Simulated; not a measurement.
# From PBE to G0W0: HfSeS (1T monolayer (Janus))

Aim: the quasiparticle gap of HfSeS (1T monolayer (Janus)), starting from PBE.

Method: PBE, then G0W0 on it, plane waves, PAW.

## Step 1: Starting point

The cell holds 3 atoms: 1 Hf, 1 S and 1 Se. Its edges and angles: a = 3.718 Å, b = 3.718 Å, c = 29.200 Å, α = 90.0°, β = 90.0°, γ = 120.0°. Vacuum lies along c.

The structure was relaxed with PBE. The runs that relaxed it are not among those shown. Spin-orbit coupling is left out unless a step names it. The Coulomb interaction is cut off across the vacuum.

## Step 2: Bands along the symmetry lines

Levels along a band path and on the mesh show where this functional puts the band edges.

This step: DFT, PBE, plane waves, PAW; PAW set soft_1.

input.yaml

```yaml
crystal:
  lattice:
    - [3.7179336026, 0.0, 0.0]
    - [-1.8589668013, 3.2198249494, 0.0]
    - [0.0, 0.0, 29.2]
  atoms:
    - { symbol: Hf, position: [0.0, 0.0, 0.5040334804] }
    - { symbol: S, position: [0.3333333333, 0.6666666667, 0.5515380749] }
    - { symbol: Se, position: [0.6666666667, 0.3333333333, 0.4484619251] }
  periodic: [true, true, false]
kpoints:
  mp_grid: { grid: [6, 6, 1] }
  band_path:
    path:
      - [0, 0, 0]
      - [0.5, 0, 0]
      - [0.3333333333333, 0.3333333333333, 0]
      - [0, 0, 0]
    npoints: 10
hamiltonian:
  xc: pbe
  pseudopotentials: { kind: paw, paw: { folder: soft_1 } }
scf:
  occupations: { method: fermi_dirac, width: 0.02 }
  n_extra_bands: 5
output:
  eigenvalues: true
  write_density: true
  write_potential: true
  elf: true
  volumetric_format: npy
```

Run with:

```
> dft run input.yaml --threads 4 --pin off --max-ram 17510MiB --backend cpu --events-out ev --progress --plain --runs-dir out
```

Numbers of over 12 decimals in the logs are rounded to 6 here.

The log of the run:

```text
scf.n_extra_bands = 5 over 24 filled bands (N_el = 48.0): the run solves 29 bands
Engine: dft, aarch64-unknown-linux-gnu
Pseudopotentials: kind: paw
Pseudopotential: Hf, paw, valence charge 26, recommended cutoff 420 eV (normal), soft_1/Hf.paw
Pseudopotential: S, paw, valence charge 6, recommended cutoff 420 eV (normal), soft_1/S.paw
Pseudopotential: Se, paw, valence charge 16, recommended cutoff 420 eV (normal), soft_1/Se.paw
Functional definition: PBE
  parameter kappa = 0.804
  parameter beta = 0.066725
  exchange = pbe_x(kappa = kappa, mu = beta*pi^2/3)
  correlation = pbe_c(beta = beta)
Crystal: 3 atoms, lattice volume = 349.556 Å³
Basis set: ecut = 420 eV, 6865 PW (Γ)
Bands: 29, of which v1, the nominal top of the filled ones, is band 24 counted from 1 (23 counted from 0)
Symmetry: 6 space group operations
Space group: P3m1 (ITA 156), of the structure as read, at distance tolerance 7.0e-5 Å
k-points: 7 of 36 (time reversal used)
Non-local potential: Hf, projectors of the file, l = 0: 3, l = 1: 2, l = 2: 2, l = 3: 3
Non-local potential: S, projectors of the file, l = 0: 2, l = 1: 2, l = 2: 1
Non-local potential: Se, projectors of the file, l = 0: 2, l = 1: 2, l = 2: 3, l = 3: 1
PAW form: soft (Blöchl's): semilocal exchange-correlation on the pseudo side does not see the compensation charge
PAW one-centre angular grid: Hf, 590 points (default); XC on 64 Gauss nodes
PAW one-centre angular grid: S, 110 points (default); XC on 64 Gauss nodes
PAW one-centre angular grid: Se, 590 points (default); XC on 64 Gauss nodes
Initial density: superposition of atomic densities (neutral atoms: chi_scale 0, normalization atom)
Initial wavefunctions: pseudopotential atomic-orbital guess
Functional: x = pbe(κ = 0.804, μ = 0.219515), c = pbe(β = 0.066725)
SCF iter   1: F=—  HF=-22098.474157 eV  |F-HF|=—  |Δ(HF+E_count)|=         —  Δρ=2.17e-2  dr2=2.73e0  ethr=3.10e-3  ⟨swp⟩=14.9  Hψ=1398  notcnv=0
preconditioner: auto → Resta (q_TF=auto, 1.960 Å⁻¹)  ε∞=1.8  [insulator: Δε(μ)=1.671 eV  Ē_g=11.815 eV  σ=0.020 eV  W_gap=1.00  n_scr=24 (ndim 8)  ℏωp=10.9 eV  f_vac=0.770  D(μ)=0.00/eV (n_scr^D=0)  ε∞_Penn≈1.8  vacuum switching on, ρ_ref=1.0e-2 e/Å³]
SCF iter   2: F=—  HF=-22097.787589 eV  |F-HF|=—  |Δ(HF+E_count)|=   6.87e-1  Δρ=9.09e-3  dr2=4.51e-1  ethr=3.10e-3  ⟨swp⟩=4.9  Hψ=525  notcnv=0  defer=7
SCF iter   3: F=—  HF=-22097.719273 eV  |F-HF|=—  |Δ(HF+E_count)|=   6.83e-2  Δρ=5.08e-3  dr2=1.27e-1  ethr=9.39e-4  ⟨swp⟩=3.9  Hψ=407  notcnv=0  defer=7
SCF iter   4: F=—  HF=-22097.712256 eV  |F-HF|=—  |Δ(HF+E_count)|=   7.02e-3  Δρ=2.53e-3  dr2=6.72e-2  ethr=2.64e-4  ⟨swp⟩=3.9  Hψ=397  notcnv=0  defer=7
SCF iter   5: F=—  HF=-22097.707559 eV  |F-HF|=—  |Δ(HF+E_count)|=   4.70e-3  Δρ=1.24e-3  dr2=1.31e-2  ethr=1.40e-4  ⟨swp⟩=4.0  Hψ=339  notcnv=0  defer=6
SCF iter   6: F=—  HF=-22097.707651 eV  |F-HF|=—  |Δ(HF+E_count)|=   9.21e-5  Δρ=6.15e-4  dr2=2.53e-3  ethr=2.73e-5  ⟨swp⟩=3.1  Hψ=343  notcnv=0  defer=6
SCF iter   7: F=—  HF=-22097.707750 eV  |F-HF|=—  |Δ(HF+E_count)|=   9.86e-5  Δρ=1.70e-4  dr2=1.24e-4  ethr=5.27e-6  ⟨swp⟩=3.0  Hψ=423  notcnv=0  defer=6
SCF iter   8: F=—  HF=-22097.707669 eV  |F-HF|=—  |Δ(HF+E_count)|=   8.06e-5  Δρ=6.57e-5  dr2=1.50e-5  ethr=2.59e-7  ⟨swp⟩=2.7  Hψ=416  notcnv=0  defer=6
SCF iter   9: F=—  HF=-22097.707628 eV  |F-HF|=—  |Δ(HF+E_count)|=   4.16e-5  Δρ=2.05e-5  dr2=1.07e-6  ethr=3.13e-8  ⟨swp⟩=2.9  Hψ=444  notcnv=0  defer=6
SCF iter  10: F=-22097.707628 eV  HF=-22097.707628 eV  |F-HF|=2.65e-8  |Δ(HF+E_count)|=   3.08e-7  Δρ=4.34e-6  dr2=6.17e-8  ethr=2.08e-10  ⟨swp⟩=13.7  Hψ=1102  notcnv=0
SCF 1 converged in 10 iterations: F = -22097.707628 eV  dr2 = 6.17e-8
  greatest PAW one-centre occupation: 1.000 electrons in one spin orbital (limit 2), on the Se atom at site 2 (counted from 0), in its partial waves of l = 2
NSCF: frozen V_eff on 31 k-points
WARN: The output density's exchange-correlation potential varies sharply where the density is thin. Do not read a vacuum level from v_tot or v_xc, or from such a field of the output density. On a cell that repeats whose density bears no net charge and no dipole along the vacuum's axis use v_es (v_loc + v_h of the components); under efield.dipole_correction with no amplitude use v_es + v_field, which holds any externa [...]
SCF converged after 10 iterations
Free energy (F): -22097.707628 eV
Harris-Foulkes:  -22097.707628 eV  (|F-HF|=2.65e-8)
Internal energy: -22097.707628 eV  (E = F + TS)
E sigma→0 (E₀):  -22097.707628 eV
Fermi energy:    -5.390553 eV
--- Per-component energies (eV) ---
  E_band       = -1308.352928
  E_kinetic    = 620.225235
  E_local      = -115067.894819  (includes V_loc(G=0)·N_el)
  E_nonlocal   = -259.540898
  E_hartree    = 57040.796711
  E_xc         = -439.739316
  E_vxc        = -426.742842  (∫ρ·V_xc dr)
  E_paw        = -10435.664213  (= ΣΔE_a)
  E_vpaw       = -256.010632  (= ΣTr[D̂ρ^β])
  E_aug_tail   = -0.000294  (compensation charges beyond the density's cutoff)
  E_ewald      = 46444.109967
  E_smearing   = -0.000000  (= −TS)
  E_closure    = 0.000000  (closes the sum)
  Σ components = -22097.707628   (vs F -22097.707628, Δ=0.00e0)
--- Band table (eV; the first three rows and the last of 7) ---
  k-point 0: bands = [... 20 lower, -8.6575, -6.9588, -5.8132, -5.8132, -4.1931, -4.1931, -3.5630, -1.2543, ... 1 higher]
  k-point 1: bands = [... 20 lower, -8.5444, -7.4363, -6.5629, -6.4225, -4.3249, -3.4335, -3.0066, -1.5180, ... 1 higher]
  k-point 2: bands = [... 20 lower, -8.5543, -8.4590, -6.9655, -6.8885, -4.7992, -2.6525, -2.4565, -0.7460, ... 1 higher]
  k-point 6: bands = [... 20 lower, -9.2789, -8.0045, -7.9050, -7.8103, -3.5050, -2.8984, -2.6149, -0.6563, ... 1 higher]
```

The job ended after 5 s (4 threads of Arm Neoverse V2, shared host; peak memory 0.64 GiB; 19 s of CPU time).

This step gave:

| Item | Value |
| --- | --- |
| filled bands | 24 |
| gap | 0.8535 eV |
| valence top at | Γ |
| conduction bottom at | M |
| least direct gap | 1.620 eV |
| cell height | 29.2 Å |
| thickness between outer atoms | 3.010 Å |
| ionisation potential (top face) | 5.797 eV |
| electron affinity (top face) | 4.944 eV |

Over mesh and path the gap is 0.853 eV, from k = Γ to k = (0.500, 0.000, 0.000). The least direct gap found is 1.620 eV, at k = Γ. The program's warnings for this run: xc potential rough in thin density.

Electronic bands along the path, in eV, zero at the top of the highest nominally filled band:

```tsv
point	band 21	band 22	band 23	band 24	band 25	band 26	band 27	band 28
Γ	-2.84	-1.15	0.00	0.00	1.62	1.62	2.25	4.56
halfway	-2.66	-2.51	-0.92	-0.82	1.23	2.83	3.10	4.45
M	-2.69	-2.55	-1.55	-1.12	0.85	3.47	3.52	5.51
halfway	-2.82	-2.40	-2.04	-1.62	1.68	3.19	3.40	4.98
K	-3.47	-2.19	-2.09	-2.00	2.31	2.91	3.20	5.16
halfway	-2.89	-2.44	-1.55	-0.85	1.86	2.29	3.49	4.46
Γ	-2.84	-1.15	0.00	0.00	1.62	1.62	2.25	4.56
```

Valence density in the ca plane at fractional y = 0.000, with atoms of Hf within 0.2 Å of it. It is the smooth field of the valence electrons, not physical close to the nuclei.

Values in e/Å³, 6 rows by 16 columns, each cell a mean:
```
 0  0  0  0  0  0  1 15  1  0  0  0  0  0  0  0
 0  0  0  0  0  0  0  1  0  0  0  0  0  0  0  0
 0  0  0  0  0  0  0  0  0  0  0  0  0  0  0  0
 0  0  0  0  0  0  0  0  0  0  0  0  0  0  0  0
 0  0  0  0  0  0  0  2  0  0  0  0  0  0  0  0
 0  0  0  0  0  0  2 26  1  0  0  0  0  0  0  0
```
Columns run along c (16.0 Å, from fractional 0.25 to 0.80 of the cell), rows up along a (3.7 Å). Atoms in or near the plane, at fractional coordinates: Hf at (0.50, 0.00).

Electrostatic potential energy in the ca plane at fractional y = 0.000, with atoms of Hf within 0.2 Å of it. With pseudopotentials it is smooth inside the atoms' cores, unlike the true potential.

Values in eV, 6 rows by 16 columns, each cell a mean:
```
  0   0   0   0   0  -2 -21 -32 -16  -2   0   0   0   0   0   0
  0   0   0   0  -1  -3  -9 -19  -8  -2   0   0   0   0   0   0
  0   0   0   0  -1  -7  -6  -5  -6  -3   0   0   0   0   0   0
  0   0   0   0  -1  -6  -6  -7  -6  -3   0   0   0   0   0   0
  0   0   0   0   0  -3 -13 -26 -10  -2   0   0   0   0   0   0
  0   0   0   0   0  -2 -22 -31 -18  -2   0   0   0   0   0   0
```
Columns run along c (16.0 Å, from fractional 0.25 to 0.80 of the cell; values clipped at the 3rd and 97th percentile), rows up along a (3.7 Å). Atoms in or near the plane, at fractional coordinates: Hf at (0.50, 0.00).

## Step 3: One-shot GW

G0W0 replaces the xc potential by a self-energy built once from the orbitals of the start. Levels are corrected in the window of bands that the input names, at points of the mesh.

This step: G0W0 on PBE, plane waves, PAW; PAW set soft_1.

input.yaml, the sections that differ from step 2:

```yaml
kpoints:
  mp_grid: { grid: [6, 6, 1] }
scf:
  occupations: { method: fixed }
  convergence: { dr2_threshold: 1.0e-10 }
gw:
  n_empty_bands: 677
  ecut_chi: 90.0
  qp_bands: [v2, c2]
  qp_kpoints: band_edges
  screening: { model: contour_deformation }
# crystal, hamiltonian: as in step 2
# output: removed
```

The log of the run:

```text
[...]
Crystal: 3 atoms, lattice volume = 349.556 Å³
Basis set: ecut = 420 eV, 6865 PW (Γ)
Bands: 29, of which v1, the nominal top of the filled ones, is band 24 counted from 1 (23 counted from 0)
Symmetry: 6 space group operations
[...]
k-points: 7 of 36 (time reversal used)
[...]
SCF iter   1: F=—  HF=-22098.471166 eV  |F-HF|=—  |Δ(HF+E_count)|=         —  Δρ=2.16e-2  dr2=2.71e0  ethr=3.10e-3  ⟨swp⟩=6.7  Hψ=928  notcnv=0  defer=19
[...]
SCF iter  14: F=-22097.707628 eV  HF=-22097.707628 eV  |F-HF|=7.28e-11  |Δ(HF+E_count)|=  2.18e-11  Δρ=6.19e-8  dr2=1.73e-11  ethr=1.00e-12  ⟨swp⟩=18.9  Hψ=1132  notcnv=0
SCF 1 converged in 14 iterations: F = -22097.707628 eV  dr2 = 1.73e-11
[...]
NSCF: frozen V_eff on 7 k-points
G₀W₀ screening: q 1/7
[... further progress lines ...]
SCF converged after 14 iterations
Free energy (F): -22097.707628 eV
[...]
Internal energy: -22097.707628 eV  (E = F + TS)
E sigma→0 (E₀):  -22097.707628 eV
Fermi energy:    -5.813366 eV
[...]
--- Band table (eV; the first three rows and the last of 7) ---
  k-point 0: bands = [... 20 lower, -8.6576, -6.9589, -5.8134, -5.8134, -4.1931, -4.1931, -3.5630, -1.2543, ... 1 higher]
  k-point 1: bands = [... 20 lower, -8.5444, -7.4364, -6.5631, -6.4226, -4.3250, -3.4335, -3.0066, -1.5180, ... 1 higher]
  k-point 2: bands = [... 20 lower, -8.5544, -8.4591, -6.9656, -6.8886, -4.7992, -2.6526, -2.4566, -0.7461, ... 1 higher]
  k-point 6: bands = [... 20 lower, -9.2790, -8.0045, -7.9051, -7.8104, -3.5050, -2.8984, -2.6149, -0.6564, ... 1 higher]
--- G₀W₀: contour deformation, 7 samples at zero and on the imaginary axis and 2 off it, 36 q-points, 677 empty bands' worth ---
  eigenvalues of the whole cell's RPA ε∞ on this k-mesh (on a slab, of 1 + 4πα/V) = 1.1617, 3.8561, 3.8561; static W/v taken at q = 0 is 0.475221
  bands read: the sum over 701 bands ends inside a degenerate multiplet in 1 slot, whose members it reads at an even weight; the widest, k=0: bands 701 to 702 (counted from 1) at 1/2 each
  gw.qp_kpoints: band_edges: 6 of 7 stored k-points solved, in 1 pass; an edge of the gap read off the rows below is read off those points alone
    valence top: of the k-points left out ik 5 came nearest to being solved in a further pass, in band 24 (counted from 1, as in the quasiparticle table): it holds the edge there only if its correction is more favourable than any solved in that band by at least 1.485 eV; those differ by 0.090 eV
    conduction bottom: of the k-points left out ik 5 came nearest to being solved in a further pass, in band 25 (counted from 1, as in the quasiparticle table): it holds the edge there only if its correction is more favourable than any solved in that band by at least 0.868 eV; those differ by 0.096 eV
    ik  band        ε_KS         Σx   Σc(E_QP)       V_xc       Z   E_QP_lin       E_QP  E_QP is
     0    23     -5.8134   -18.0345     1.4144   -16.0558  0.7182    -6.3915    -6.3777  root
     0    24     -5.8134   -18.0345     1.4144   -16.0558  0.7182    -6.3915    -6.3777  root
     0    25     -4.1931   -10.7641    -4.5026   -15.8368  0.7118    -3.6071    -3.6231  root
     0    26     -4.1931   -10.7641    -4.5026   -15.8368  0.7118    -3.6071    -3.6231  root
     1    23     -6.5631   -17.3716     1.9092   -14.8189  0.7047    -7.2278    -7.2065  root
     1    24     -6.4226   -17.4685     1.3598   -15.5491  0.7120    -6.9969    -6.9823  root
     1    25     -4.3250   -10.4065    -4.2878   -15.2250  0.7145    -3.7808    -3.7943  root
     1    26     -3.4335   -11.2579    -4.6346   -16.4395  0.6949    -2.8722    -2.8865  root
     2    23     -6.9656   -17.5655     2.0568   -14.8708  0.6964    -7.6268    -7.6035  root
     2    24     -6.8886   -17.6853     1.7675   -15.2973  0.7052    -7.5293    -7.5091  root
     2    25     -4.7992   -10.0291    -3.9750   -14.4919  0.7198    -4.3010    -4.3114  root
     2    26     -2.6526   -11.2976    -5.3017   -17.1957  0.6783    -2.0418    -2.0562  root
     3    23     -7.3645   -17.5023     2.2525   -14.5732  0.6894    -8.0702    -8.0412  root
     3    24     -6.9329   -17.9085     1.9498   -15.3092  0.7048    -7.6050    -7.5824  root
     3    25     -4.9598   -10.1839    -3.8154   -14.4737  0.7199    -4.4757    -4.4853  root
     3    26     -2.3405   -11.6403    -5.6516   -17.9300  0.6775    -1.6773    -1.7024  root
     4    23     -7.3659   -17.2687     1.7758   -14.9171  0.6897    -7.9588    -7.9417  root
     4    24     -6.6630   -17.7485     1.9913   -15.1223  0.7016    -7.3186    -7.2979  root
     4    25     -3.9490   -10.3241    -4.5167   -15.3675  0.7052    -3.4078    -3.4224  root
     4    26     -3.5255   -10.6844    -4.2997   -15.4846  0.7014    -3.0116    -3.0250  root
     6    23     -7.9051   -17.6013     2.5872   -14.3259  0.6798    -8.6212    -8.5932  root
     6    24     -7.8104   -17.7691     2.3126   -14.8416  0.6729    -8.4519    -8.4252  root
     6    25     -3.5050   -10.1811    -4.9523   -15.6959  0.7032    -2.9252    -2.9426  root
     6    26     -2.8984   -11.0285    -4.9080   -16.4964  0.6862    -2.3204    -2.3385  root
```

Wall time 12 min (4 threads); peak memory 8.4 GiB.

Numbers from this step:

```yaml
bands_summed: 701
plane_waves_in_the_screening_matrix: 651
q_points_in_the_mesh: 36
g0w0_gap_over_the_corrected_points: 1.892 eV
k_of_the_valence_top: 0, 0, 0
k_of_the_conduction_bottom: 0, -0.5, 0
starting_gap_on_the_mesh: 0.8536 eV
z_at_the_valence_top: 0.7182
z_at_the_conduction_bottom: 0.7199
least_direct_g0w0_gap_over_the_corrected_points: 2.755 eV
```

Over 6 of 7 irreducible mesh points the G0W0 gap is 1.892 eV, from k = Γ to k = (0.000, -0.500, 0.000). The PBE gap of this run on the mesh is 0.854 eV. The two states that bound the G0W0 gap lie that far apart at the start, so the correction of the gap is 1.892 − 0.854 = +1.038 eV.

Labels follow the order of the start: v1 is the top filled band, c1 the lowest empty one; levels that stay degenerate share a row, the window can cut a multiplet, doubted levels are not marked in this list, bands outside the window were not corrected, and the list may be a part of the corrected levels. Levels before and after the correction, in eV, zero at the valence-band top of each column:

```tsv
	conduction bottom	valence top
Kohn-Sham	0.85	0.00
G0W0	1.89	0.00
```

```tsv
	level	occupation	energy (eV)
Kohn-Sham	Γ v2-v1	2	0.000
Kohn-Sham	Γ c1-c2	0	1.620
Kohn-Sham	(0 -0.5 0) v2	2	-1.551
Kohn-Sham	(0 -0.5 0) v1	2	-1.119
Kohn-Sham	(0 -0.5 0) c1	0	0.854
Kohn-Sham	(0 -0.5 0) c2	0	3.473
G0W0	Γ v2-v1	2	0.000
G0W0	Γ c1-c2	0	2.755
G0W0	(0 -0.5 0) v2	2	-1.663
G0W0	(0 -0.5 0) v1	2	-1.205
G0W0	(0 -0.5 0) c1	0	1.892
G0W0	(0 -0.5 0) c2	0	4.675
```

The parts of the quasiparticle energy for the two states that bound the G0W0 gap, in eV on the run's own scale (QP = start + Σx + Σc − Vxc, with Σc at the quasiparticle energy):

```tsv
edge	k	band	start	Σx	Σc	Vxc	Z	QP
valence top	Γ	23	−5.813	−18.035	1.414	−16.056	0.718	−6.378
conduction bottom	(0.000, -0.500, 0.000)	25	−4.960	−10.184	−3.815	−14.474	0.720	−4.485
```

[end of part 1 of 2]

[Paths, hosts, dates, memory and timing lines, banners, echoed tables and standing remarks are left out of the program output.]

[Logs are printed without paths, hosts, clocks, repeated set-up lines and the standing remarks that a program may print on its own settings, such as how far it seeks lower states.]

[Runs of the session that timed out or met a known fault of the program may be left out.]

[Cells called generated may have been cut or substituted from an entry of the Crystallography Open Database or the Materials Project.]

[Hosts, paths, dates, database ids (printed as entryN), source tags and the programs' standing remarks are cut or masked in the printed files.]
